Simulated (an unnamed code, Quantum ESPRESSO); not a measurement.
# 1T-SrI2, 1 layer in an electric field, part 3 of 6

Aim: how 1T-SrI2, 1 layer screens a field along its normal, and what the field does to its bands.

Quantum ESPRESSO 7.5; plane-wave DFT, PBE, GBRV ultrasoft pseudopotentials; geometry and cross-check by the unnamed code with PAW datasets.

So far. Step 3 (SCF with pw.x: no field): The run needed 11 iterations to bring the estimated error under 1e-09 Ry. Step 4 (Electrostatic potential): The vacuum is flat to 0.1 meV/Å, so its level is well defined. Inside the slab the curve depends on the local part of the pseudopotentials; only the vacuum level has a meaning of its own.

### Step 5. Bands along a path: no field

A bands run reads the converged density and follows the path given under K_POINTS.

File f0.bands.in:

```
&control
  prefix = 'f0.bands'
  outdir = './out'
  pseudo_dir = './pseudo'
  calculation = 'bands'
  tefield = .true.
  dipfield = .true.
/
&system
  ibrav = 0
  nat = 3
  ntyp = 2
  ecutwfc = 40
  ecutrho = 200
  occupations = 'smearing'
  smearing = 'fd'
  degauss = 0.004
  edir = 3
  emaxpos = 0.97
  eopreg = 0.04
  eamp = 0.0
  nbnd = 18
/
&electrons
  conv_thr = 1e-07
  mixing_beta = 0.4
  electron_maxstep = 120
  mixing_mode = 'local-TF'
/
ATOMIC_SPECIES
  I   126.9045  i_pbe_v1.uspp.F.UPF
  Sr  87.6200  sr_pbe_v1.uspp.F.UPF
CELL_PARAMETERS angstrom
  4.83498681517609 -0.00000000000000 0.00000000000000
  -2.41749340758804 4.18722140890531 -0.00000000000000
  0.00000000000000 0.00000000000000 20.91236221170000
ATOMIC_POSITIONS crystal
  I   0.666666666667 0.333333333333 0.414486425974
  Sr  0.000000000000 0.000000000000 0.500000029261
  I   0.333333333333 0.666666666667 0.585513544764
K_POINTS crystal_b
4
  0.0000000000 0.0000000000 0.0000000000 14
  0.5000000000 0.0000000000 0.0000000000 14
  0.3333333333 0.3333333333 0.0000000000 14
  0.0000000000 0.0000000000 0.0000000000 1
```

The run is started by

```sh
$ cp -r out/f0.save out/f0.bands.save
$ cp out/f0.xml out/f0.bands.xml
$ OMP_NUM_THREADS=1 mpirun -n 4 pw.x -nk 4 -in f0.bands.in > f0.bands.out
```

Output:

```text
[banner, memory and clock lines left out]
Program PWSCF v.7.5 starts

          URL

     Presently no symmetry can be used with electric field

     Atomic positions and unit cell read from directory:
     ./out/f0.bands.save/

     G-vector sticks info

     bravais-lattice index     =            0
     lattice parameter (alat)  =       9.1368  a.u.
     unit-cell volume          =    2857.0702 (a.u.)^3
     number of atoms/cell      =            3
     number of atomic types    =            2
     number of electrons       =        24.00
     number of Kohn-Sham states=           18
     kinetic-energy cutoff     =      40.0000  Ry
     charge density cutoff     =     200.0000  Ry
     Exchange-correlation= SLA  PW   PBE  PBE
                           (   1   4   3   4   0   0   0)

     celldm(1)=   9.136801  celldm(2)=   0.000000  celldm(3)=   0.000000
     celldm(4)=   0.000000  celldm(5)=   0.000000  celldm(6)=   0.000000

     crystal axes: (cart. coord. in units of alat)
               a(1) = (   1.000000  -0.000000   0.000000 )
               a(2) = (  -0.500000   0.866025  -0.000000 )
               a(3) = (   0.000000   0.000000   4.325216 )

     reciprocal axes: (cart. coord. in units 2 pi/alat)
               b(1) = (  1.000000  0.577350 -0.000000 )
               b(2) = (  0.000000  1.154701 -0.000000 )
               b(3) = (  0.000000  0.000000  0.231202 )

     PseudoPot. # 1 for I  read from file:
     ./pseudo/i_pbe_v1.uspp.F.UPF
     Pseudo is Ultrasoft + core correction, Zval =  7.0
     Generated by new atomic code, or converted to UPF format
     Using radial grid of  893 points,  6 beta functions with:
                l(1) =   0
                l(2) =   0
                l(3) =   1
                l(4) =   1
                l(5) =   2
                l(6) =   2
     Q(r) pseudized with  8 coefficients,  rinner =    1.500   1.500   1.500
                                                       1.500   1.500

     PseudoPot. # 2 for Sr read from file:
     ./pseudo/sr_pbe_v1.uspp.F.UPF
     Pseudo is Ultrasoft + core correction, Zval = 10.0
     Generated by new atomic code, or converted to UPF format
     Using radial grid of  883 points,  6 beta functions with:
                l(1) =   0
                l(2) =   0
                l(3) =   1
                l(4) =   1
                l(5) =   2
                l(6) =   2
     Q(r) pseudized with  6 coefficients,  rinner =    1.400   1.400   1.400
                                                       1.400   1.400

     atomic species   valence    mass     pseudopotential
     I                 7.00   126.90450     I ( 1.00)
     Sr               10.00    87.62000     Sr( 1.00)

     No symmetry found

   Cartesian axes

     site n.     atom                  positions (alat units)
         1        I      tau(   1) = (   0.5000000   0.2886751   1.7927433  )
         2        Sr     tau(   2) = (   0.0000000   0.0000000   2.1626081  )
         3        I      tau(   3) = (  -0.0000000   0.5773503   2.5324725  )

     number of k points=    43  Fermi-Dirac smearing, width (Ry)=  0.0040
                       cart. coord. in units 2pi/alat
        k(    1) = (   0.0000000   0.0000000   0.0000000), wk =   0.0465116
        k(    2) = (   0.0357143   0.0206197   0.0000000), wk =   0.0465116
        k(    3) = (   0.0714286   0.0412393   0.0000000), wk =   0.0465116
        k(    4) = (   0.1071429   0.0618590   0.0000000), wk =   0.0465116
        k(    5) = (   0.1428571   0.0824786   0.0000000), wk =   0.0465116
        k(    6) = (   0.1785714   0.1030983   0.0000000), wk =   0.0465116
        k(    7) = (   0.2142857   0.1237179   0.0000000), wk =   0.0465116
        k(    8) = (   0.2500000   0.1443376   0.0000000), wk =   0.0465116
        k(    9) = (   0.2857143   0.1649572   0.0000000), wk =   0.0465116
        k(   10) = (   0.3214286   0.1855769   0.0000000), wk =   0.0465116
        k(   11) = (   0.3571429   0.2061965   0.0000000), wk =   0.0465116
        k(   12) = (   0.3928571   0.2268162   0.0000000), wk =   0.0465116
        k(   13) = (   0.4285714   0.2474358   0.0000000), wk =   0.0465116
        k(   14) = (   0.4642857   0.2680555   0.0000000), wk =   0.0465116
        k(   15) = (   0.5000000   0.2886751   0.0000000), wk =   0.0465116
        k(   16) = (   0.4880952   0.3092948   0.0000000), wk =   0.0465116
        k(   17) = (   0.4761905   0.3299144   0.0000000), wk =   0.0465116
        k(   18) = (   0.4642857   0.3505341   0.0000000), wk =   0.0465116
        k(   19) = (   0.4523810   0.3711537   0.0000000), wk =   0.0465116
        k(   20) = (   0.4404762   0.3917734   0.0000000), wk =   0.0465116
        k(   21) = (   0.4285714   0.4123930   0.0000000), wk =   0.0465116
        k(   22) = (   0.4166667   0.4330127   0.0000000), wk =   0.0465116
        k(   23) = (   0.4047619   0.4536324   0.0000000), wk =   0.0465116
        k(   24) = (   0.3928571   0.4742520   0.0000000), wk =   0.0465116
        k(   25) = (   0.3809524   0.4948717   0.0000000), wk =   0.0465116
        k(   26) = (   0.3690476   0.5154913   0.0000000), wk =   0.0465116
        k(   27) = (   0.3571429   0.5361110   0.0000000), wk =   0.0465116
        k(   28) = (   0.3452381   0.5567306   0.0000000), wk =   0.0465116
        k(   29) = (   0.3333333   0.5773503   0.0000000), wk =   0.0465116
        k(   30) = (   0.3095238   0.5361110   0.0000000), wk =   0.0465116
        k(   31) = (   0.2857143   0.4948717   0.0000000), wk =   0.0465116
        k(   32) = (   0.2619048   0.4536324   0.0000000), wk =   0.0465116
        k(   33) = (   0.2380952   0.4123930   0.0000000), wk =   0.0465116
        k(   34) = (   0.2142857   0.3711537   0.0000000), wk =   0.0465116
        k(   35) = (   0.1904762   0.3299144   0.0000000), wk =   0.0465116
        k(   36) = (   0.1666667   0.2886751   0.0000000), wk =   0.0465116
        k(   37) = (   0.1428571   0.2474358   0.0000000), wk =   0.0465116
        k(   38) = (   0.1190476   0.2061965   0.0000000), wk =   0.0465116
        k(   39) = (   0.0952381   0.1649572   0.0000000), wk =   0.0465116
        k(   40) = (   0.0714286   0.1237179   0.0000000), wk =   0.0465116
        k(   41) = (   0.0476190   0.0824786   0.0000000), wk =   0.0465116
        k(   42) = (   0.0238095   0.0412393   0.0000000), wk =   0.0465116
        k(   43) = (   0.0000000   0.0000000   0.0000000), wk =   0.0465116

     Dense  grid:   136635 G-vectors     FFT dimensions: (  45,  45, 180)

     Smooth grid:    97731 G-vectors     FFT dimensions: (  40,  40, 160)

     Check: negative core charge=   -0.000002

     The potential is recalculated from file :
[...]
2.2363   2.7791

          k = 0.3214 0.1856 0.0000 ( 12238 PWs)   bands (ev):

   -37.7625 -19.8112 -19.7926 -19.7551 -14.4952 -14.4081  -5.3710  -5.0539
    -4.6222  -4.5679  -4.2898  -4.0972   0.5268   1.8148   2.0434   2.0623
     2.3696   2.8339

          k = 0.3571 0.2062 0.0000 ( 12244 PWs)   bands (ev):

   -37.7623 -19.8184 -19.7905 -19.7564 -14.4799 -14.4033  -5.4412  -5.0720
    -4.5971  -4.5588  -4.3310  -4.1511   0.4721   1.8660   2.1769   2.1973
     2.3911   2.9035

          k = 0.3929 0.2268 0.0000 ( 12238 PWs)   bands (ev):

   -37.7621 -19.8248 -19.7883 -19.7575 -14.4714 -14.3949  -5.5072  -5.0831
    -4.5560  -4.5489  -4.3672  -4.2093   0.4281   1.9094   2.2151   2.3186
     2.4497   2.9852

          k = 0.4286 0.2474 0.0000 ( 12222 PWs)   bands (ev):

   -37.7620 -19.8297 -19.7865 -19.7584 -14.4678 -14.3857  -5.5595  -5.0893
    -4.5388  -4.5070  -4.3968  -4.2685   0.3960   1.9385   2.1808   2.4170
     2.5611   3.0415

          k = 0.4643 0.2681 0.0000 ( 12230 PWs)   bands (ev):

   -37.7619 -19.8327 -19.7853 -19.7589 -14.4665 -14.3790  -5.5927  -5.0923
    -4.5302  -4.4562  -4.4174  -4.3248   0.3764   1.9495   2.1578   2.4819
     2.6344   3.0801

          k = 0.5000 0.2887 0.0000 ( 12242 PWs)   bands (ev):

   -37.7619 -19.8338 -19.7850 -19.7590 -14.4663 -14.3766  -5.6040  -5.0931
    -4.5266  -4.4251  -4.4227  -4.3601   0.3699   1.9507   2.1522   2.5047
     2.6567   3.0939

          k = 0.4881 0.3093 0.0000 ( 12216 PWs)   bands (ev):

   -37.7619 -19.8336 -19.7849 -19.7594 -14.4657 -14.3768  -5.6015  -5.0928
    -4.5278  -4.4420  -4.4119  -4.3602   0.3793   1.9528   2.1408   2.5233
     2.6538   3.0840

          k = 0.4762 0.3299 0.0000 ( 12224 PWs)   bands (ev):

   -37.7619 -19.8330 -19.7849 -19.7603 -14.4642 -14.3775  -5.5941  -5.0919
    -4.5313  -4.4679  -4.4040  -4.3607   0.4071   1.9582   2.1126   2.5724
     2.6461   3.0576

          k = 0.4643 0.3505 0.0000 ( 12214 PWs)   bands (ev):

   -37.7618 -19.8320 -19.7848 -19.7619 -14.4616 -14.3786  -5.5817  -5.0904
    -4.5364  -4.5025  -4.3987  -4.3620   0.4523   1.9645   2.0776   2.6374
     2.6394   3.0223

          k = 0.4524 0.3712 0.0000 ( 12228 PWs)   bands (ev):

   -37.7618 -19.8306 -19.7846 -19.7641 -14.4582 -14.3802  -5.5647  -5.0885
    -4.5457  -4.5425  -4.3948  -4.3643   0.5133   1.9675   2.0422   2.6334
     2.7114   2.9900

          k = 0.4405 0.3918 0.0000 ( 12220 PWs)   bands (ev):

   -37.7618 -19.8288 -19.7845 -19.7668 -14.4539 -14.3821  -5.5432  -5.0863
    -4.5965  -4.5487  -4.3917  -4.3681   0.5882   1.9621   2.0087   2.6409
     2.7671   2.9826

          k = 0.4286 0.4124 0.0000 ( 12214 PWs)   bands (ev):

   -37.7618 -19.8267 -19.7843 -19.7700 -14.4490 -14.3843  -5.5175  -5.0838
    -4.6535  -4.5542  -4.3894  -4.3734   0.6747   1.9439   1.9774   2.6659
     2.7802   3.0282

          k = 0.4167 0.4330 0.0000 ( 12190 PWs)   bands (ev):

   -37.7617 -19.8243 -19.7841 -19.7736 -14.4435 -14.3868  -5.4879  -5.0813
    -4.7149  -4.5585  -4.3877  -4.3804   0.7707   1.9116   1.9473   2.7107
     2.7636   3.1155

          k = 0.4048 0.4536 0.0000 ( 12190 PWs)   bands (ev):

   -37.7617 -19.8216 -19.7839 -19.7775 -14.4378 -14.3896  -5.4551  -5.0788
    -4.7787  -4.5610  -4.3886  -4.3868   0.8738   1.8670   1.9163   2.7427
     2.7734   3.1898

          k = 0.3929 0.4743 0.0000 ( 12191 PWs)   bands (ev):

   -37.7617 -19.8187 -19.7837 -19.7816 -14.4319 -14.3926  -5.4197  -5.0764
    -4.8431  -4.5616  -4.3976  -4.3869   0.9821   1.8137   1.8825   2.7292
     2.8485   3.1487

          k = 0.3810 0.4949 0.0000 ( 12211 PWs)   bands (ev):

   -37.7617 -19.8156 -19.7858 -19.7836 -14.4261 -14.3957  -5.3825  -5.0741
    -4.9059  -4.5604  -4.4063  -4.3883   1.0934   1.7560   1.8440   2.7278
     2.9272   3.1027

          k = 0.3690 0.5155 0.0000 ( 12191 PWs)   bands (ev):

   -37.7616 -19.8123 -19.7900 -19.7834 -14.4206 -14.3988  -5.3453  -5.0721
    -4.9645  -4.5581  -4.4136  -4.3910   1.2053   1.6983   1.7998   2.7406
     2.9901   3.0630

          k = 0.3571 0.5361 0.0000 ( 12177 PWs)   bands (ev):

   -37.7616 -19.8088 -19.7941 -19.7833 -14.4156 -14.4020  -5.3107  -5.0703
    -5.0153  -4.5554  -4.4178  -4.3955   1.3132   1.6461   1.7500   2.7677
     2.9722   3.0857

          k = 0.3452 0.5567 0.0000 ( 12167 PWs)   bands (ev):

   -37.7616 -19.8053 -19.7981 -19.7833 -14.4113 -14.4050  -5.2841  -5.0687
    -5.0525  -4.5535  -4.4172  -4.4020   1.4041   1.6130   1.6951   2.8081
     2.9170   3.1211

          k = 0.3333 0.5774 0.0000 ( 12183 PWs)   bands (ev):

   -37.7616 -19.8018 -19.8018 -19.7833 -14.4080 -14.4079  -5.2737  -5.0673
    -5.0673  -4.5528  -4.4106  -4.4106   1.4405   1.6364   1.6364   2.8595
     2.8596   3.1334

          k = 0.3095 0.5361 0.0000 ( 12191 PWs)   bands (ev):

   -37.7616 -19.8080 -19.7950 -19.7832 -14.4131 -14.4047  -5.3038  -5.0653
    -5.0269  -4.5533  -4.4348  -4.3796   1.3852   1.5126   1.8103   2.7605
     2.9826   3.0941

          k = 0.2857 0.4949 0.0000 ( 12211 PWs)   bands (ev):

   -37.7617 -19.8122 -19.7898 -19.7822 -14.4171 -14.4072  -5.3469  -5.0642
    -4.9481  -4.5474  -4.4683  -4.3308   1.3172   1.3887   1.9765   2.6991
     3.0124   3.0774

          k = 0.2619 0.4536 0.0000 ( 12211 PWs)   bands (ev):

   -37.7618 -19.8139 -19.7888 -19.7779 -14.4195 -14.4160  -5.3708  -5.0634
    -4.8655  -4.5272  -4.5096  -4.2719   1.2654   1.2726   2.0831   2.6408
     2.9589   2.9849

          k = 0.2381 0.4124 0.0000 ( 12209 PWs)   bands (ev):

   -37.7619 -19.8129 -19.7904 -19.7723 -14.4314 -14.4201  -5.3693  -5.0602
    -4.7897  -4.5550  -4.4901  -4.2085   1.1705   1.2317   2.1337   2.5156
     2.7566   2.9704

          k = 0.2143 0.3712 0.0000 ( 12213 PWs)   bands (ev):

   -37.7622 -19.8093 -19.7929 -19.7668 -14.4530 -14.4191  -5.3455  -5.0511
    -4.7253  -4.5977  -4.4376  -4.1455   1.0871   1.2144   2.1303   2.3711
     2.5107   2.9502

          k = 0.1905 0.3299 0.0000 ( 12209 PWs)   bands (ev):

   -37.7624 -19.8033 -19.7961 -19.7620 -14.4797 -14.4164  -5.3090  -5.0325
    -4.6746  -4.6257  -4.3735  -4.0877   1.0254   1.2096   2.0220   2.2786
     2.2980   2.8586

          k = 0.1667 0.2887 0.0000 ( 12191 PWs)   bands (ev):

   -37.7627 -19.7998 -19.7953 -19.7577 -14.5103 -14.4125  -5.2759  -5.0017
    -4.6446  -4.6158  -4.3027  -4.0394   0.9870   1.2092   1.8553   2.0750
     2.2370   2.7400

          k = 0.1429 0.2474 0.0000 ( 12209 PWs)   bands (ev):

   -37.7629 -19.8037 -19.7859 -19.7542 -14.5427 -14.4076  -5.2627  -4.9573
    -4.6261  -4.5614  -4.2302  -4.0049   0.9714   1.1959   1.6989   1.9109
     2.0951   2.6537

          k = 0.1190 0.2062 0.0000 ( 12179 PWs)   bands (ev):

   -37.7632 -19.8076 -19.7759 -19.7512 -14.5750 -14.4023  -5.2736  -4.8999
    -4.6123  -4.4668  -4.1611  -3.9877   0.9771   1.1421   1.5777   1.7941
     1.8930   2.6096

          k = 0.0952 0.1650 0.0000 ( 12175 PWs)   bands (ev):

   -37.7635 -19.8112 -19.7662 -19.7489 -14.6050 -14.3971  -5.3001  -4.8317
    -4.6063  -4.3420  -4.0994  -3.9893   1.0022   1.0289   1.4770   1.7202
     1.7259   2.5837

          k = 0.0714 0.1237 0.0000 ( 12181 PWs)   bands (ev):

   -37.7637 -19.8144 -19.7576 -19.7472 -14.6307 -14.3925  -5.3309  -4.7577
    -4.6055  -4.2089  -4.0490  -4.0081   0.8719   1.0450   1.3616   1.6402
     1.6970   2.5414

          k = 0.0476 0.0825 0.0000 ( 12179 PWs)   bands (ev):

   -37.7638 -19.8168 -19.7508 -19.7460 -14.6504 -14.3889  -5.3577  -4.6863
    -4.6071  -4.0906  -4.0409  -4.0093   0.7117   1.1016   1.2625   1.6156
     1.6865   2.4864

          k = 0.0238 0.0412 0.0000 ( 12159 PWs)   bands (ev):

   -37.7639 -19.8183 -19.7465 -19.7453 -14.6628 -14.3866  -5.3756  -4.6312
    -4.6089  -4.0707  -4.0085  -3.9868   0.5940   1.1575   1.2026   1.6080
     1.6740   2.4505

          k = 0.0000 0.0000 0.0000 ( 12133 PWs)   bands (ev):

   -37.7640 -19.8188 -19.7450 -19.7450 -14.6670 -14.3858  -5.3819  -4.6097
    -4.6097  -4.0839  -3.9791  -3.9791   0.5511   1.1830   1.1830   1.6061
     1.6648   2.4383

     XML data file, pseudopotentials, collected wavefunctions

[key lines of the parts left out:]
Dipole field          0.0000 Ry au,
```

Read from the output:

| Item | Value |
| --- | --- |
| conduction bottom, on the run's zero | 0.3699 eV |

Band numbers count within the set of bands kept for display. The electronic bands at the labelled points (eV, zero at the highest filled level of the SCF mesh; v1 is the highest filled band, c1 the lowest empty one):

```tsv
point	v4	v3	v2	v1	c1	c2	c3	c4
Γ	-0.63	-0.10	0.00	0.00	4.53	5.16	5.16	5.59
halfway	-0.60	-0.60	-0.22	-0.04	4.64	5.66	5.76	5.77
M	-0.55	-0.45	-0.44	-0.38	4.35	5.93	6.13	6.48
halfway	-0.74	-0.58	-0.41	-0.40	4.75	5.89	5.93	6.69
K	-1.09	-0.57	-0.43	-0.43	5.42	5.62	5.62	6.84
halfway	-0.67	-0.64	-0.32	-0.06	4.97	5.19	5.83	6.05
Γ	-0.63	-0.10	0.00	0.00	4.53	5.16	5.16	5.59
```

Along this path the valence top lies at Γ and the conduction bottom at M.

### Step 6. SCF with pw.x: field 0.1 V/Å

eamp is the field in Hartree atomic units (1 a.u. = 51.42 V/Å). With dipfield on, it is the field in the vacuum beside an isolated sheet. The run starts from the density of the one before.

File f1.in:

```
&control
  prefix = 'f1'
  outdir = './out'
  pseudo_dir = './pseudo'
  calculation = 'scf'
  tprnfor = .true.
  tefield = .true.
  dipfield = .true.
/
&system
  ibrav = 0
  nat = 3
  ntyp = 2
  ecutwfc = 40
  ecutrho = 200
  occupations = 'smearing'
  smearing = 'fd'
  degauss = 0.004
  edir = 3
  emaxpos = 0.97
  eopreg = 0.04
  eamp = 0.00194469
/
&electrons
  conv_thr = 1e-09
  mixing_beta = 0.4
  electron_maxstep = 120
  mixing_mode = 'plain'
  startingpot = 'file'
/
ATOMIC_SPECIES
  I   126.9045  i_pbe_v1.uspp.F.UPF
  Sr  87.6200  sr_pbe_v1.uspp.F.UPF
CELL_PARAMETERS angstrom
  4.83498681517609 -0.00000000000000 0.00000000000000
  -2.41749340758804 4.18722140890531 -0.00000000000000
  0.00000000000000 0.00000000000000 20.91236221170000
ATOMIC_POSITIONS crystal
  I   0.666666666667 0.333333333333 0.414486425974
  Sr  0.000000000000 0.000000000000 0.500000029261
  I   0.333333333333 0.666666666667 0.585513544764
K_POINTS automatic
  6 6 1 0 0 0
```

The run is started by

```sh
$ cp -r out/f0.save out/f1.save
$ OMP_NUM_THREADS=1 mpirun -n 4 pw.x -nk 2 -in f1.in > f1.out
```

Output:

```text
[banner, memory and clock lines left out]
Program PWSCF v.7.5 starts
[...]
number of electrons       =        24.00
     number of Kohn-Sham states=           16
     kinetic-energy cutoff     =      40.0000  Ry
     charge density cutoff     =     200.0000  Ry
[...]
number of k points=    20  Fermi-Dirac smearing, width (Ry)=  0.0040
[...]
Dense  grid:   136635 G-vectors     FFT dimensions: (  45,  45, 180)
[...]
The initial density is read from file :
[...]
negative rho (up, down):  6.561E-02 0.000E+00
[...]
Starting wfcs are   21 randomized atomic wfcs
[...]
negative rho (up, down):  6.561E-02 0.000E+00
[...]
estimated scf accuracy    <       0.00232237 Ry
[...]
negative rho (up, down):  6.562E-02 0.000E+00
[...]
estimated scf accuracy    <       0.00078413 Ry
[...]
negative rho (up, down):  6.562E-02 0.000E+00
[...]
estimated scf accuracy    <       0.00000696 Ry
[...]
negative rho (up, down):  6.562E-02 0.000E+00
[...]
estimated scf accuracy    <       0.00000871 Ry
[...]
negative rho (up, down):  6.561E-02 0.000E+00
[...]
estimated scf accuracy    <       0.00000097 Ry
[...]
negative rho (up, down):  6.561E-02 0.000E+00
[...]
estimated scf accuracy    <       0.00000001 Ry
[...]
negative rho (up, down):  6.561E-02 0.000E+00
[...]
estimated scf accuracy    <          1.6E-09 Ry
[...]
negative rho (up, down):  6.561E-02 0.000E+00
[...]
Computed dipole along edir(3) :
        Dipole                0.1043 Ry au,          0.2651 Debye
        Dipole field          0.0005 Ry au,
        E field amplitude [Ha a.u.]:  1.9447E-03
        Potential amp.        0.1127 Ry
        Total length         37.9379 bohr
[...]
the Fermi energy is    -1.7774 ev
!    total energy              =    -201.82854525 Ry
     estimated scf accuracy    <          1.4E-10 Ry
     smearing contrib. (-TS)   =       0.00000000 Ry
     internal energy E=F+TS    =    -201.82854525 Ry
[...]
one-electron contribution =    -396.84971062 Ry
     hartree contribution      =     200.31554375 Ry
     xc contribution           =    -115.11316096 Ry
     ewald contribution        =     109.81914042 Ry
     electric field correction =      -0.00035784 Ry
     convergence has been achieved in   8 iterations
     negative rho (up, down):  6.561E-02 0.000E+00
[...]
Total force =     0.002443     Total SCF correction =     0.000032
[...]
```

Numbers from this step:

| Item | Value |
| --- | --- |
| free energy | -2746.0173 eV |
| Fermi energy | -1.777 eV |
| dipole along the normal | 0.05519 e·Å |
| valence top, on the run's zero | -3.961 eV |
| conduction bottom, on the run's zero | 0.3850 eV |
| gap by band count | 4.346 eV |

The dipole goes from 0.0000 to 0.0552 e Å, 0.5519 e Å per V/Å.

### Step 7. Electrostatic potential

File f1.pot.in:

```
&inputpp
  prefix = 'f1'
  outdir = './out'
  filplot = 'f1.pot.dat'
  plot_num = 11
/
```

The run is started by

```sh
$ OMP_NUM_THREADS=1 mpirun -n 4 pp.x -in f1.pot.in > f1.pot.out
```

This step gave:

| Property | Result |
| --- | --- |
| slope of the potential above | 0.1000 eV/Å |
| upper vacuum line continued to the top atoms, over the valence top | 6.833 eV |
| slope of the potential below | 0.09998 eV/Å |
| lower vacuum line continued to the bottom atoms, over the valence top | 6.969 eV |

The slope in the vacuum is 0.100 eV/Å for an applied 0.10 V/Å, as it should be.

[end of part 3 of 6]

[Logs are printed without paths, hosts, clocks, repeated set-up lines and the standing remarks that a program may print on its own settings, such as how far it seeks lower states.]

[Hosts, paths, dates, database ids (printed as entryN), source tags and the programs' standing remarks are cut or masked in the printed files.]

[Maps of the electrostatic potential energy from the unnamed code leave out the sawtooth potential of an applied field or a dipole correction, so their vacuum need not be flat; planar profiles and work functions include it.]
